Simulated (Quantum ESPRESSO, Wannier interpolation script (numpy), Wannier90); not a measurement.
# 1T MoI2 monolayer: intrinsic Hall effects, part 3 of 3

Wanted: a Wannier model of 1T MoI2 monolayer with spin–orbit coupling, checked against the run, and its Hall response.

Quantum ESPRESSO and Wannier90; PBE, plane waves, spinors with spin–orbit coupling; Wannier interpolation.

So far. Step 3 (Relaxation): Over 5 geometries the lattice constant goes from 4.017 to 4.016 Å and the thickness between the outer atoms from 3.21 to 3.22 Å; the total force ends at 0.0094 eV/Å. Step 4 (Self-consistent run): The run ends ferromagnetic, in the typed pattern.

## (11) Sums over the zone

Level of this step: Wannier interpolation of PBE plane-wave DFT on spinors with spin-orbit coupling, PseudoDojo norm-conserving fully relativistic potentials; rigid bands, intrinsic parts; majority spin along the axis (Wannier interpolation script (numpy)).

Now the model is summed over the zone. Several meshes show the convergence; the finer ones use the symmetry of the state to skip equivalent points.

A script takes Wannier90's subspace and gauge as they are, with no iterations of its own, and reads the exact spin matrices. Pairs of states closer than 0.02 eV are damped in the spin and orbital sums (the key broadening serves the optics alone). Meshes are rounded to multiples of the Wannier mesh, and the results are averaged over the point group, which imposes its zeros and equalities. The cell holds 16.4 Å along the normal, vacuum included. Logs give S/cm of that cell; tables and results give the sheet's conductance, and components with a current or field along the normal have no meaning. The axis is that of the majority spin, which the programs print as a positive magnetization.

Contents of berry.in:

```
seed = w
model = wannier90
reduce_mesh = true
fermi_energy = 1.41196
temperature = 100
threads = 4
electrons = 20
moments = -0.000 -0.000 1.607  0.000 -0.000 0.006  0.000 -0.000 0.006
meshes = 48 48 1  100 100 1  152 152 1
outer_window = -13.74 17.11
frozen_window = -13.74 3.8
broadening = 0.2
plane = -0.5 -0.5 -0.0  1 0 0  0 1 0
plane_points = 61
node_window = 0.2
node_mesh = 14
```

Command:

```bash
> python berry.py berry.in
```

The log of the run:

```text
Wannier interpolation of Berry-phase quantities

 bands 94, functions 28, k-points 16 (4 4 1), neighbours 8
 states in the outer window: 89 to 92; frozen: 26 to 27
 subspace: Omega_I = 41.5249 A^2 [...]; least singular value of the projections 1.79e-01; [...]; share on the trial orbitals 0.9491
 total spread 53.5215 A^2
   n      centre (A)                     spread (A^2)
   1    0.0000    0.0000    8.1900     3.4542
   2    0.0000    0.0000    8.1900     2.8029
   3    0.0000    0.0000    8.1900     1.4644
   4    0.0000    0.0000    8.1900     1.7374
   5    0.0000    0.0000    8.1900     1.5555
   6    0.0000    0.0000    8.1900     1.7393
[...]
sums are averaged over 12 operations of the point group (6 with time reversal)
 Fermi level of the model for 20 electrons at 100 K: 1.4203 eV (+8 meV from the typed one)
 model ready after 1 s

 anomalous Hall conductivity at the Fermi level (S/cm)
   mesh            T = 0: yz          zx          xy    |  T: yz          zx          xy       seconds   points summed
   48   48    1          0.0         0.0       -26.1  |         0.0         0.0       -25.1       1.0      2304
  100  100    1          0.0         0.0       -23.2  |         0.0         0.0       -25.1       0.5      1040
  152  152    1          0.0         0.0       -26.3  |         0.0         0.0       -25.3       0.9      2240
 mesh 48 48 1: spin Hall z:xy x:yz y:zx     -14.2      -2.1      -2.2; orbital    -441.4     -79.2     623.2; Nernst   0.000   0.000   0.045
 mesh 100 100 1: spin Hall z:xy x:yz y:zx     -14.1      -2.1      -2.2; orbital    -440.5     -79.2     623.2; Nernst   0.000   0.000   0.051
 mesh 152 152 1: spin Hall z:xy x:yz y:zx     -14.3      -2.1      -2.3; orbital    -441.1     -79.2     621.5; Nernst   0.000   0.000   0.052
 largest part removed by the averaging on the shifted mesh 48 48 1 (noise of model and mesh): ahc 0, shc 0, ohc 2

 at the Fermi level, T = 100 K: states below 20.000, density of states 1.087 /eV a cell
 anomalous Nernst conductivity yz zx xy (A/(m K)):     0.000     0.000     0.052
 plasma energies xx yy zz (eV):    1.368    1.368    0.000
 spin moment of the model (muB):    0.000    0.000    1.993
 orbital moment about the atoms (muB):   0.0000   0.0000   0.0460
 spin Hall conductivity ((hbar/e) S/cm); rows current, columns field
   x        -9.2        0.0        0.0
             0.0        9.2       -2.1
             0.0        2.3        0.0
   y         0.0        9.2        2.1
             9.2        0.0        0.0
            -2.3        0.0        0.0
   z         0.0      -14.3        0.0
            14.3        0.0        0.0
             0.0        0.0        0.0
 orbital (atom-centred) Hall conductivity ((hbar/e) S/cm); rows current, columns field
   x      -146.3        0.0        0.0
             0.0      146.3      -79.2
             0.0     -621.5        0.0
   y         0.0      146.3       79.2
           146.3        0.0        0.0
           621.5        0.0        0.0
   z         0.0     -441.1        0.0
           441.1        0.0        0.0
             0.0        0.0        0.0
[...]
curvature map on 61 x 61 points: largest |Omega| x y z (A^2)        0.2        0.2        7.6

 touching points of neighbouring bands within 0.2 eV: 0 found (0 s; the search isn't exhaustive)
    k (fractional)              lower band  E-EF (eV)  Chern number

 done after 5 s
```

The job ended after 5.5 s (4 threads of Arm Neoverse V1, shared host; peak memory 0.15 GiB; 13 s of CPU time).

The model follows the run's bands within 1.5 eV of the Fermi energy to 27 meV r.m.s. and 108 meV at worst, inside the 50 and 400 meV that were set as limits.

On the meshes from coarse to fine the Hall conductance at 100 K reads -0.106, -0.106 and -0.107 e²/h. The value is small, and the last step changes it by about 9.9e-4.

On the meshes from coarse to fine the spin Hall component z:xy at 100 K reads -0.060, -0.060 and -0.060 (hbar/e) e²/h. The value is small, and the last step changes it by about 8.5e-4.

T = 100 K, mesh [152, 152, 1]. Anomalous Hall conductivity, xy against shift of the Fermi energy, zero at the neutral filling:

```tsv
shift of the Fermi energy (eV)	anomalous Hall conductivity, xy (e²/h)
-1.50	-0.742
-1.35	-0.318
-1.20	0.027
-1.05	0.04
-0.95	0.022
-0.80	1.66
-0.65	0.05
-0.50	0.082
-0.35	-0.022
-0.20	0.898
-0.05	-0.035
0.00	-0.107
0.05	-0.126
0.20	-0.004
0.35	-0.016
0.50	-0.245
0.65	-1.08
0.80	1.57
0.95	-0.379
1.05	-1.04
1.20	0.484
1.35	-0.996
1.50	0.606
```

T = 100 K, mesh [152, 152, 1]. Spin Hall conductivity, z:xy against shift of the Fermi energy, zero at the neutral filling:

```tsv
shift of the Fermi energy (eV)	spin Hall conductivity, z:xy ((hbar/e) e²/h)
-1.50	0.352
-1.40	0.323
-1.30	0.056
-1.20	-0.014
-1.10	-0.041
-1.00	0.005
-0.90	-0.533
-0.80	-0.854
-0.65	0.057
-0.55	0.093
-0.45	0.006
-0.35	-0.011
-0.25	0.384
-0.15	0.194
-0.05	-0.02
0.00	-0.06
0.05	-0.074
0.15	-0.048
0.25	-0.005
0.35	-0.025
0.45	-0.09
0.55	-0.213
0.65	-0.95
0.80	-1.16
0.90	0.033
1.00	0.337
1.10	0.09
1.20	-0.677
1.30	-0.246
1.40	0.05
1.50	0.23
```

Sign(Ω) log10(1 + |Ω|/Å²), Ω along z of the filled states over k along [1.0, 0.0, 0.0] and k along [0.0, 1.0, 0.0].

Values, 12 rows by 16 columns, each cell a mean:
```
 0.018  0.013  0.009 -0.108 -0.292 -0.023  0.016  0.012  0.019  0.029  0.014 -0.105 -0.106 -0.029  0.029  0.025
 0.016  0.001  0.002  0.029 -0.129 -0.133  0.034  0.004  0.002  0.018  0.020 -0.071 -0.064 -0.070 -0.035  0.017
-0.105  0.013  0.025  0.028  0.054 -0.260 -0.019  0.032  0.020  0.028 -0.016 -0.153 -0.072 -0.061 -0.069 -0.105
-0.217 -0.250 -0.089  0.032  0.030 -0.219  0.047 -0.030  0.031  0.047 -0.156 -0.323 -0.149 -0.063 -0.043 -0.094
 0.011  0.012 -0.040 -0.241 -0.207  0.227  0.772  0.645  0.284 -0.048 -0.349  0.013  0.021  0.014  0.030  0.026
 0.016  0.003  0.019  0.040 -0.058  0.338  0.874  0.683  0.762  0.702 -0.133  0.047  0.026  0.003  0.010  0.023
 0.023  0.010  0.003  0.026  0.047 -0.133  0.702  0.762  0.683  0.874  0.338 -0.058  0.040  0.019  0.003  0.016
 0.026  0.030  0.014  0.021  0.013 -0.349 -0.048  0.284  0.645  0.772  0.227 -0.207 -0.241 -0.040  0.012  0.011
-0.094 -0.043 -0.063 -0.149 -0.323 -0.156  0.047  0.031 -0.030  0.047 -0.219  0.030  0.032 -0.089 -0.250 -0.217
-0.105 -0.069 -0.061 -0.072 -0.153 -0.016  0.028  0.020  0.032 -0.019 -0.260  0.054  0.028  0.025  0.013 -0.105
 0.017 -0.035 -0.070 -0.064 -0.071  0.020  0.018  0.002  0.004  0.034 -0.133 -0.129  0.029  0.002  0.001  0.016
 0.025  0.029 -0.029 -0.106 -0.105  0.014  0.029  0.019  0.012  0.016 -0.023 -0.292 -0.108  0.009  0.013  0.018
```
Columns: k along [1.0, 0.0, 0.0] from -0.5 to 0.5; rows upwards: k along [0.0, 1.0, 0.0] from -0.5 to 0.5.

## (12) Results

| Quantity | Value |
| --- | --- |
| state | ferromagnetic |
| anomalous Hall conductivity at 100 K, σ_xy | -0.107 e²/h |
| anomalous Nernst conductivity at 100 K | 0.086 nA/K, in doubt |
| spin Hall conductivity z:xy (spin:current,field) at 100 K | -0.06 (hbar/e) e²/h |
| Wannier functions | 28, miss along the path 27 meV r.m.s. near the Fermi energy |

**Reading.** At 100 K the intrinsic Hall conductivity of the sheet is -0.107 e²/h. The spin Hall conductivity z:xy is -0.06 (hbar/e) e²/h. In doubt: the Nernst value (not checked against a second model). A shift of the Fermi energy by ±0.1 eV moves the largest component between -0.126 and 0.109 e²/h, so doping, disorder or another functional can change it much. The curvature on the map reaches about 7.6 Å². In the results only the spin Hall component with the spin along the moments is given; where spin–orbit splittings are small, it also hangs on the damping of close pairs (0.02 eV here). Only the intrinsic part is computed; wherever there are carriers, scattering adds side-jump and skew parts of either sign. The typed magnetic state was kept; it was not shown to be the lowest, and a real sample may order otherwise. Without a Hubbard U, semilocal functionals describe the d shells of such compounds poorly.

[Logs and program files are shortened in this print: banners, set-up blocks, solver, clock and traceback lines can be left out without a mark of their own.]

[Logs are printed without paths, hosts, clocks, repeated set-up lines and the standing remarks that a program may print on its own settings, such as how far it seeks lower states.]

[Hosts, paths, dates, database ids (printed as entryN), source tags and the programs' standing remarks are cut or masked in the printed files.]

[Where a cell is said to come from a database of computed structures, the database is the Materials Project.]

[Lattice constants of own cells that a recipe calls measured were typed without a cited source.]

[This study's Quantum ESPRESSO runs used version 7.5.]
